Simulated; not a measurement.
# InH (model cell, started as zinc blende): phonon inputs changed

Aim: a phonon run on InH (model cell, started as zinc blende) at the usual settings, then tests of other inputs against it.

Program: an electronic-structure code. Level of theory: DFT PBEsol, scalar-relativistic, plane waves, PAW. Results are calculated unless marked as measured.

The structure was built from a prototype and need not be the compound's stable phase.

### Step 1. The structure

Symmetry: F-43m, No. 216, cubic system. The conventional cell has a = 5.084 Å, b = 5.084 Å, c = 5.084 Å, α = 90.00°, β = 90.00°, γ = 90.00°. Nearest to In lie 4 H at 2.20 Å. H has 4 In at 2.20 Å nearest. Farther neighbours are not listed.

### Step 2. Zone-centre response

The cell comes from relaxations at this level that are not shown. The zone centre comes first: it holds the modes that light can see, as far as symmetry allows. No field response is asked, since the mesh shows no gap.

input.yaml reads:

```yaml
crystal:
  lattice:
    - [0.0, 2.5418058941, 2.5418058941]
    - [2.5418058941, 0.0, 2.5418058941]
    - [2.5418058941, 2.5418058941, 0.0]
  atoms:
    - { symbol: In, position: [0.0, 0.0, 0.0] }
    - { symbol: H, position: [0.25, 0.25, 0.25] }
kpoints:
  mp_grid: { grid: [12, 12, 12] }
hamiltonian:
  xc: pbesol
scf:
  occupations: { method: methfessel_paxton, width: 0.15 }
output:
  eigenvalues: true
phonons:
  method: dfpt
```

Command:

```sh
$ dft run input.yaml --threads 4 --pin off --max-ram 7168MiB --backend cpu --events-out ev --progress --plain --runs-dir out
```

Numbers of over 12 decimals in the logs are rounded to 6 here.

The program printed:

```text
zone centre: on kpoints.mp_grid the ground state, and the responses unless they are solved on pairs of k-points, stand on 163 of the mesh's 1728 k-points, reduced under 8 symmetry operations, with k and −k counted as one. Each operation leaves every solved displacement unchanged or reverses it
Engine: dft, aarch64-unknown-linux-gnu
Pseudopotentials: kind: paw
Pseudopotential: In, paw, valence charge 13, recommended cutoff 420 eV (normal), In.paw
Pseudopotential: H, paw, valence charge 1, recommended cutoff 420 eV (normal), H.paw
Functional definition: PBEsol
  exchange = pbesol_x
  correlation = pbesol_c
Crystal: 2 atoms, lattice volume = 32.844 Å³
Basis set: ecut = 420 eV, 645 PW (Γ), exchange–correlation on 50×50×50 points (8 copies of the dense FFT grid, shifted against one another)
Bands: 11, of which v1, the nominal top of the filled ones, is band 7 counted from 1 (6 counted from 0)
Symmetry: 24 space group operations
k-points: 163 of 1728 (irreducible under 8 space group operations, time reversal used)
Non-local potential: In, projectors of the file, l = 0: 2, l = 1: 2, l = 2: 2, l = 3: 2
Non-local potential: H, projectors of the file, l = 0: 2, l = 1: 1
PAW form: soft (Blöchl's): semilocal exchange-correlation on the pseudo side does not see the compensation charge
PAW frozen core: In, regenerated for the run's functional, and the local potential with it (the file was generated under x = pbe(κ = 0.804, μ = 0.219515), c = pbe(β = 0.066725))
PAW one-centre angular grid: In, 590 points (default); XC on 64 Gauss nodes
PAW one-centre angular grid: H, 110 points (default); XC on 64 Gauss nodes
Initial density: superposition of atomic densities (neutral atoms: chi_scale 0, normalization atom), corrected by the library's trained network
Initial wavefunctions: pseudopotential atomic-orbital guess
Functional: x = pbesol(κ = 0.804, μ = 0.123457), c = pbesol(β = 0.046)
SCF iter   1: F=—  HF=-5540.187477 eV  |F-HF|=—  |Δ(HF+E_count)|=         —  Δρ=8.96e-3  dr2=2.86e-2  ethr=1.77e-3  ⟨swp⟩=5.0  Hψ=10544  notcnv=0
preconditioner: auto → none  [metal: Δε(μ)=0.020 eV  Ē_g=17.059 eV  σ=0.150 eV  W_gap=0.11  n_scr=8 (ndim 8)  ℏωp=24.2 eV  f_vac=0.000  D(μ)=1.03/eV (n_scr^D=8)  sad-step TF]
SCF iter   2: F=—  HF=-5540.179274 eV  |F-HF|=—  |Δ(HF+E_count)|=   8.20e-3  S|Δr|=    0.00e0  Δρ=4.62e-3  dr2=9.11e-3  ethr=2.04e-4  ⟨swp⟩=1.0  Hψ=3100  notcnv=0
SCF iter   3: F=—  HF=-5540.176155 eV  |F-HF|=—  |Δ(HF+E_count)|=   3.12e-3  S|Δr|=    0.00e0  Δρ=5.90e-4  dr2=5.68e-5  ethr=6.51e-5  ⟨swp⟩=2.1  Hψ=2042  notcnv=0
SCF iter   4: F=—  HF=-5540.176166 eV  |F-HF|=—  |Δ(HF+E_count)|=   1.08e-5  S|Δr|=    0.00e0  Δρ=4.76e-5  dr2=2.85e-7  ethr=4.05e-7  ⟨swp⟩=2.3  Hψ=2967  notcnv=0
SCF iter   5: F=—  HF=-5540.176165 eV  |F-HF|=—  |Δ(HF+E_count)|=   6.61e-7  S|Δr|=    0.00e0  Δρ=1.69e-5  dr2=6.78e-8  ethr=2.04e-9  ⟨swp⟩=2.0  Hψ=2906  notcnv=0
SCF iter   6: F=—  HF=-5540.176165 eV  |F-HF|=—  |Δ(HF+E_count)|=   1.78e-8  S|Δr|=    0.00e0  Δρ=7.19e-6  dr2=1.52e-8  ethr=4.84e-10  ⟨swp⟩=2.0  Hψ=2912  notcnv=0
SCF iter   7: F=—  HF=-5540.176165 eV  |F-HF|=—  |Δ(HF+E_count)|=   6.19e-9  S|Δr|=    0.00e0  Δρ=3.45e-6  dr2=3.18e-9  ethr=1.08e-10  ⟨swp⟩=2.0  Hψ=2898  notcnv=0
SCF iter   8: F=—  HF=-5540.176165 eV  |F-HF|=—  |Δ(HF+E_count)|=   1.48e-9  S|Δr|=    0.00e0  Δρ=8.86e-7  dr2=2.10e-10  ethr=2.27e-11  ⟨swp⟩=2.0  Hψ=2589  notcnv=0
SCF iter   9: F=-5540.176165 eV  HF=-5540.176165 eV  |F-HF|=5.46e-12  |Δ(HF+E_count)|=  1.07e-10  S|Δr|=    0.00e0  Δρ=1.21e-7  dr2=4.01e-12  ethr=1.00e-12  ⟨swp⟩=5.2  Hψ=8114  notcnv=0
SCF 1 converged in 9 iterations: F = -5540.176165 eV  dr2 = 4.01e-12
  greatest PAW one-centre occupation: 0.982 electrons in one spin orbital (limit 2), on the In atom at site 0 (counted from 0), in its partial waves of l = 2
DFPT response loops at Γ: preconditioner auto → Kerker (q_TF=auto, 2.367 Å⁻¹) (partly filled bands, converged f_vac=0.000); β = 1.00, the filter's whole step (`scf.mixing.beta` (0.50) is not read by the response loops under this deck's `scf.mixing.preconditioner`; to damp them name `kerker` or `kerker_dos`, under which they read `scf.mixing.beta`, and type it under 1.00, their step now; both keys bind the ground state too); Broyden in place of MSR1
SCF converged after 9 iterations
Stability not checked: this state was not tested for a lower state beside it, because cold or Methfessel-Paxton smearing, or corrected tetrahedra, fill the levels in a way that the test cannot read (fill_not_monotonic; see scf.lower_state_search)
Free energy (F): -5540.176165 eV
Harris-Foulkes:  -5540.176165 eV  (|F-HF|=5.46e-12)
Internal energy: -5540.174522 eV  (E = F + TS)
E sigma→0 (E₀):  -5540.175754 eV
Entropy (-TS):   -0.001643 eV (-0.821 meV/atom)
Fermi energy:    8.131006 eV
--- Per-component energies (eV) ---
  E_band       = -49.976498
  E_kinetic    = 253.840192
  E_local      = -1188.652929  (includes V_loc(G=0)·N_el)
  E_nonlocal   = 368.850715
  E_hartree    = 462.962687
  E_xc         = -222.462873
  E_vxc        = -111.343130  (∫ρ·V_xc dr)
  E_paw        = -4081.530273  (= ΣΔE_a)
  E_vpaw       = -298.595805  (= ΣTr[D̂ρ^β])
  E_aug_tail   = -0.001001  (compensation charges beyond the density's cutoff)
  E_ewald      = -1133.416943
  E_core_change = 0.235902  (= ΣΔE_core)
  E_smearing   = -0.001643  (= −TS)
  E_closure    = 0.000000  (closes the sum)
  Σ components = -5540.176165   (vs F -5540.176165, Δ=0.00e0)
--- Band table (eV; the first three rows and the last of 163) ---
  k-point 0: bands = [... 3 lower, -6.4097, -6.4097, -2.0225, 10.9981, 16.1231, 16.1231, 16.1231, 18.8367]
  k-point 1: bands = [... 3 lower, -6.4102, -6.4102, -1.8996, 10.7914, 14.8528, 15.8517, 15.8517, 19.2289]
  k-point 2: bands = [... 3 lower, -6.4072, -6.4072, -1.5301, 9.9493, 13.3851, 15.3244, 15.3244, 19.8361]
  k-point 162: bands = [... 3 lower, -6.3787, -6.3098, 3.2781, 5.2084, 7.5889, 8.7532, 16.1811, 18.9257]
--- Phonons (Γ-DFPT): 2 representative perturbations + reference, on 163 of 1728 k-points (Σ response iterations 6) ---
  k mesh reduced under 8 symmetry operations, with k and −k counted as one. Each operation leaves every solved displacement unchanged or reverses it
  ASR residual: 5.129e-5 → 0.000e0 eV/Å²; symmetrization residual: 1.968e-7 eV/Å²
  ASR residual per site (eV/Å²): 5.13e-5 1.75e-5
  Γ frequencies (cm⁻¹): 0.00 0.00 0.00 273.33 273.33 273.33
  non-analytic LO–TO correction: not included (Born effective charges unavailable; polar crystals: no LO–TO splitting at Γ)
```

Wall time 10 s (4 threads of Arm Neoverse N1, shared host); peak memory 0.53 GiB; 34 s of CPU time.

The column dr2 measures how far the density is from self-consistency, as an energy; F and HF (Harris–Foulkes) agree once it is small.

This step gave:

| Quantity | Value |
| --- | --- |
| volume per atom | 16.42 Å³ |
| gap on the k-mesh | 0 eV |
| sum-rule residual before enforcement | 5.13e-5 eV/Å² |
| point group | -43m |
| highest optical mode at the zone centre (no LO-TO term) | 273.3 cm⁻¹ |
| lowest optical zone-centre mode | 273.3 cm⁻¹ |

Patterns of degenerate modes are one choice out of their space. Modes at Γ, with each element's share of the kinetic energy:

```
mode  frequency (cm⁻¹)  symmetry  In %  H %
   1               0.0  acoustic    99    1
   2               0.0  acoustic    99    1
   3               0.0  acoustic    99    1
   4             273.3        T2     1   99
   5             273.3        T2     1   99
   6             273.3        T2     1   99
```

Displacements in mode 4 (273.3 cm⁻¹), the largest set to 1:
```
In1  0.00 -0.01  0.00
H2   0.00  1.00  0.00
```

Before it was imposed, the acoustic sum rule was missed by 5.1e-5 eV/Å². Small misses are needed for a sound result but don't prove that mesh and cutoff are converged. The lowest optical mode is real, 273 cm⁻¹.

### Step 3. Phonons on a q mesh

Stability and thermal properties need the whole zone. Linear response on a 4×4×4 q mesh gives force constants as far as a supercell of that size would.

input.yaml, as its differences from that of step 2:

```diff
@@ -18 +18,8 @@
   method: dfpt
+  qmesh: [4, 4, 4]
+  temperatures: { t_max: 1000, t_step: 50 }
+  qpath:
+    path:
+      - [[0.0, 0.0, 0.0], [-0.5, -0.5, 0.0], [-0.375, -0.375, 0.25]]
+      - [[-0.375, 0.0, 0.375], [0.0, 0.0, 0.0], [0.0, 0.0, 0.5], [-0.5, -0.25, 0.25], [-0.5, -0.5, 0.0]]
+    npoints: 10
```

The program printed:

```text
Warning: phonons: the dynamical matrix that this run interpolates holds no multipole term above the dipole-dipole one, and a site of this crystal is no centre of inversion, so its interpolated transverse optical and acoustic branches and sound speeds can stay off near Gamma, and the density of states and the thermodynamics with them. What a run solves at a wave vector of phonons.qpoints, Gamma apart, where the deck admits one, is free of this, and under fd what a larger phonons.supercell samples
[...]
Crystal: 2 atoms, lattice volume = 32.844 Å³
Basis set: ecut = 420 eV, 645 PW (Γ), exchange–correlation on 50×50×50 points (8 copies of the dense FFT grid, shifted against one another)
Bands: 11, of which v1, the nominal top of the filled ones, is band 7 counted from 1 (6 counted from 0)
Symmetry: 24 space group operations
k-points: 72 of 1728 (time reversal used)
[...]
SCF iter   1: F=—  HF=-5540.187460 eV  |F-HF|=—  |Δ(HF+E_count)|=         —  Δρ=8.97e-3  dr2=2.86e-2  ethr=1.77e-3  ⟨swp⟩=4.9  Hψ=4642  notcnv=0
[...]
SCF iter   9: F=-5540.176165 eV  HF=-5540.176165 eV  |F-HF|=8.19e-12  |Δ(HF+E_count)|=  1.41e-10  S|Δr|=    0.00e0  Δρ=1.34e-7  dr2=4.86e-12  ethr=1.00e-12  ⟨swp⟩=5.1  Hψ=3676  notcnv=0
SCF 1 converged in 9 iterations: F = -5540.176165 eV  dr2 = 4.86e-12
[...]
iter 1 solved again at ethr=1.37e-7 eV; its pass at ethr=3.10e-3 eV (dr2=1.91e-5 eV) is discarded
SCF iter   1: F=—  HF=-5540.176165 eV  |F-HF|=—  |Δ(HF+E_count)|=         —  Δρ=1.11e-6  dr2=2.05e-10  ethr=1.37e-7  ⟨swp⟩=2.8  Hψ=6495  notcnv=0
eigensolver tolerance schedule: the retry pair's looser diagonalisation over-reported the residual by 93369.80 of it (diagonalisation noise at an unbounded share of the residual, at the tolerance the schedule requests for it); recorded, not acted on — ethr = c·dr2/N_el stays at c = 1.0e-1
[...]
SCF iter   2: F=—  HF=-5540.176165 eV  |F-HF|=—  |Δ(HF+E_count)|=   3.98e-7  S|Δr|=    0.00e0  Δρ=1.17e-6  dr2=2.86e-10  ethr=1.46e-12  ⟨swp⟩=3.1  Hψ=1799  notcnv=0
[...]
SCF iter   5: F=-5540.176165 eV  HF=-5540.176165 eV  |F-HF|=7.28e-12  |Δ(HF+E_count)|=  9.09e-12  S|Δr|=    0.00e0  Δρ=2.03e-7  dr2=7.10e-12  ethr=1.00e-12  ⟨swp⟩=2.6  Hψ=2176  notcnv=0
SCF 2 converged in 5 iterations: F = -5540.176165 eV  dr2 = 7.10e-12
phonons: the bands overlap, so this run is a metal and interpolates without the dipole-dipole term. If the crystal is really an insulator or semiconductor, its LO-TO splitting is missing
NSCF: frozen V_eff on 72 k-points
WARN: eigensolver did not converge in 2 slots of this pass, the one above among them; of largest residual over every band (k=8): 1 band(s) unlocked (lowest unlocked band 10, counted from 0; max residual 2.42e-6 eV among the unlocked bands, 2.42e-6 eV over every band); of lowest unlocked band (k=8): band 10
[...]
DFPT response loops at q = (0, 0, 0) (fractional): preconditioner auto → Kerker (q_TF=auto, 2.367 Å⁻¹) (partly filled bands, converged f_vac=0.000); β = 1.00, the filter's whole step (`scf.mixing.beta` (0.50) is not read by the response loops under this deck's `scf.mixing.preconditioner`; to damp them name `kerker` or `kerker_dos`, under which they read `scf.mixing.beta`, and type it under 1.00, their step now; both keys bind the ground state too); Broyden in place of MSR1
[...]
SCF converged after 9 iterations
[...]
Free energy (F): -5540.176165 eV
[...]
Internal energy: -5540.174522 eV  (E = F + TS)
E sigma→0 (E₀):  -5540.175754 eV
Entropy (-TS):   -0.001643 eV (-0.821 meV/atom)
Fermi energy:    8.131006 eV
[...]
--- Band table (eV; the first three rows and the last of 72) ---
  k-point 0: bands = [... 3 lower, -6.4097, -6.4097, -2.0225, 10.9981, 16.1231, 16.1231, 16.1231, 18.8367]
  k-point 1: bands = [... 3 lower, -6.4102, -6.4102, -1.8996, 10.7914, 14.8528, 15.8517, 15.8517, 19.2289]
  k-point 2: bands = [... 3 lower, -6.4072, -6.4072, -1.5301, 9.9493, 13.3851, 15.3244, 15.3244, 19.8361]
  k-point 71: bands = [... 3 lower, -6.3787, -6.3098, 3.2781, 5.2084, 7.5889, 8.7532, 16.1811, 18.9257]
--- Phonons (Γ-DFPT): 2 representative perturbations + reference (Σ response iterations 6) ---
  ASR residual: 3.682e-5 → 0.000e0 eV/Å²; symmetrization residual: 1.469e-7 eV/Å²
  ASR residual per site (eV/Å²): 3.68e-5 8.54e-6
  Γ frequencies (cm⁻¹): 0.00 0.00 0.00 273.33 273.33 273.33
--- Phonons (arbitrary-q DFPT): 8 irreducible q on the 4×4×4 mesh ---
  q = [0.0000, 0.0000, 0.0000] (star 1, of the zone-centre solve; hermiticity 1.07e-6, symmetrization 4.64e-11): -0.00 -0.00 -0.00 273.33 273.33 273.33
  q = [0.0000, 0.0000, 0.2500] (star 8, 2 solved perturbations on 936 of 1728 k-point pairs; hermiticity 6.82e-7, symmetrization 8.36e-12): -205.66 -52.43 -52.43 104.93 201.61 201.61
[...]
q = [0.0000, 0.2500, 0.2500] (star 6, 4 solved perturbations in 1608 linear systems a pass and spin channel, the states on 510 of 1728 k-point pairs; hermiticity 2.14e-7, symmetrization 1.40e-12): -99.92 -99.92 67.85 186.56 186.56 206.57
[...]
sum rule: each row above includes the acoustic sum rule's correction from the zone centre's row sums; it moved no ω² by more than (1.52 cm⁻¹)²
  mesh force constants: q→R imaginary residual 2.16e-18; ASR residual 3.682e-5 → 0.000e0 eV/Å²; symmetrization residual 3.331e-16 eV/Å²
  interpolated dispersion: 62 rows × 6 modes
  density of states and harmonic sums: on the 24×24×24 q-mesh, interpolated from the force constants of a 4×4×4 supercell (no non-analytic term)
  largest difference from the sums on the solved wave vectors: F 3.55e-2 eV, S 4.15e-5 and C_V 1.37e-5 eV/K
  zero-point energy: 0.029853 eV/cell   skipped modes (ω ≤ 0): 1093, of them read as no rigid motion or as one in doubt: 1090 (2.649e0 modes/cell left out, lowest -828.85 cm⁻¹)   left out of the sums: 4.42e-1 of the cell's modes: C_V's classical limit lies that fraction below 3 k_B per atom; for a crystal, a wire or a layer, F and S can be off by more, and a phonons.interpolated_qmesh denser along its periods is the remedy for the sampling
```

Wall time 4.7 min (4 threads); peak memory 1.8 GiB.

This step gave:

```
sum-rule residual before enforcement                    : 3.68e-5 eV/Å²
lowest frequency on the path                            : -828.9 cm⁻¹
highest frequency on the path or at a solved wavevector : 353.9 cm⁻¹
lowest mode on the q mesh (acoustic modes at Γ apart)   : -828.9 cm⁻¹
```

Frequencies (cm⁻¹) solved at each irreducible wavevector; negative means imaginary. Frequencies by wavevector, by row:

| q in reciprocal lattice units | star | mode 1 | mode 2 | mode 3 | mode 4 | mode 5 | mode 6 |
| --- | --- | --- | --- | --- | --- | --- | --- |
| 0 0 0 | 1 | 0 | 0 | 0 | 273.3 | 273.3 | 273.3 |
| 0 0 0.25 | 8 | -205.7 | -52.4 | -52.4 | 104.9 | 201.6 | 201.6 |
| 0 0 -0.5 | 4 | -828.9 | -71.6 | -71.6 | 101.8 | 208.1 | 208.1 |
| 0 0.25 0.25 | 6 | -99.9 | -99.9 | 67.8 | 186.6 | 186.6 | 206.6 |
| 0 0.25 -0.5 | 24 | -641.9 | -226.9 | -9.9 | 90.5 | 108.7 | 245 |
| 0 0.25 -0.25 | 12 | -470.1 | -55.2 | 25.8 | 77.1 | 245.8 | 246.9 |
| 0 -0.5 -0.5 | 3 | -828.9 | -330 | -330 | 82 | 109.6 | 109.6 |
| 0.25 -0.5 -0.25 | 6 | -559.3 | -382.5 | -51.7 | 90.3 | 93.7 | 113 |

Symmetry leaves 8 wavevectors to solve. The lowest mode among them, the acoustic zeros apart, lies at q = (0, 0, -0.5) and is imaginary, 828.9i cm⁻¹, so the energy falls along it.

### Step 4. Test: finite displacements in a 5×5×5 supercell

The change under test: finite displacements in a 5×5×5 supercell. Against the base run the input also has a cap on SCF iterations.

input.yaml, as its differences from that of step 3:

```diff
@@ -14,2 +14,3 @@
   occupations: { method: methfessel_paxton, width: 0.15 }
+  max_iter: 90
 output:
@@ -17,4 +18,4 @@
 phonons:
-  method: dfpt
-  qmesh: [4, 4, 4]
+  method: fd
+  supercell: [5, 5, 5]
   temperatures: { t_max: 1000, t_step: 50 }
```

The program printed:

```text
Error: 3 input errors — fix all and re-run
  1. invalid value for `phonons.supercell`: axis 0: the count 5 must divide kpoints.mp_grid.grid dimension 12 — the displaced supercells solve the k-mesh folded onto them, whose points must be the deck's own; the next dimension that the batch's repeats divide is 15
  2. invalid value for `phonons.supercell`: axis 1: the count 5 must divide kpoints.mp_grid.grid dimension 12 — the displaced supercells solve the k-mesh folded onto them, whose points must be the deck's own; the next dimension that the batch's repeats divide is 15
  3. invalid value for `phonons.supercell`: axis 2: the count 5 must divide kpoints.mp_grid.grid dimension 12 — the displaced supercells solve the k-mesh folded onto them, whose points must be the deck's own; the next dimension that the batch's repeats divide is 15
```

Elapsed: 0.02 s, on 4 threads; peak memory 0.18 GiB.

The program refused the input before any cycle.

The program's message: “Error: 3 input errors — fix all and re-run
  1. invalid value for `phonons.supercell`: axis 0: the count 5 must divide kpoints.mp_grid.grid dimension 12 — the displaced supercells solve the k-mesh fol …”

The fault put into the input: a supercell that doesn't divide the k mesh.

(Part 1 of 2 ends here.)

[Logs are printed without paths, hosts, clocks, repeated set-up lines and the standing remarks that a program may print on its own settings, such as how far it seeks lower states.]

[Hosts, paths, dates, database ids (printed as entryN), source tags and the programs' standing remarks are cut or masked in the printed files.]
